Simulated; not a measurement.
# The potential step between two gates: blue phosphorene bilayer, AB

Two oppositely charged gates put a neutral stack in a displacement field D. The voltage between them is D/ε₀ times an electrical distance, shorter than the real one because the stack screens.

How it was computed: unnamed code, plane waves with PAW datasets (the program's set soft_2), PBE-D3(BJ); isolated slab, charged sheets 5 Å from the outer atoms behind model barriers, atoms held. Voltages count from the uncharged case.

```
  run  D/ε₀ (V/nm)  step in an electron's potential, upper less lower gate (eV)
run 1       −1.810                                                       −1.507
run 2        0.000                                                        0.000
run 3        0.905                                                        0.754
run 4        1.810                                                        1.507
run 5        2.714                                                        2.261
run 6        3.619                                                            ?
```

**Question.** What value belongs in the row marked “?”, and how far can the other rows tell?

A least-squares line through the 5 rows shown has slope 0.8328 and intercept 0.0002; no row lies more than 0.001 eV off it. The size of the slope, 0.833 nm, is the electrical distance; the sheets are 1.582 nm apart, and screening reaches beyond the outer atoms. At 3.619 it gives 0.8328 × 3.619 + 0.0002 = 3.014 eV, beyond the rows fitted. Rounding and scatter of the rows alone allow about ±0.001 eV there.

The run itself gives 3.013 eV: a miss of −0.001 eV, or 0.0 % of the value. Screening stays linear to within 1 % over this range.

**Limits.** The gates are model sheets, not atoms.

Wall times in the study that this comes from, which may hold more runs than are used here (PBE-D3(BJ), P, 4 atoms, cutoff 420 eV), all on 4 threads of Arm Neoverse V1, shared host:

| run | k-mesh | runs | wall time |
| --- | --- | --- | --- |
| cell relaxation | 12×12×1 | 1 | 12 s |
| SCF, bands and DOS | 54×54×1 | 3 | 55 to 69 s each |
| SCF and bands | 54×54×1 | 3 | 60 to 66 s each |

[Logs are printed without paths, hosts, clocks, repeated set-up lines and the standing remarks that a program may print on its own settings, such as how far it seeks lower states.]
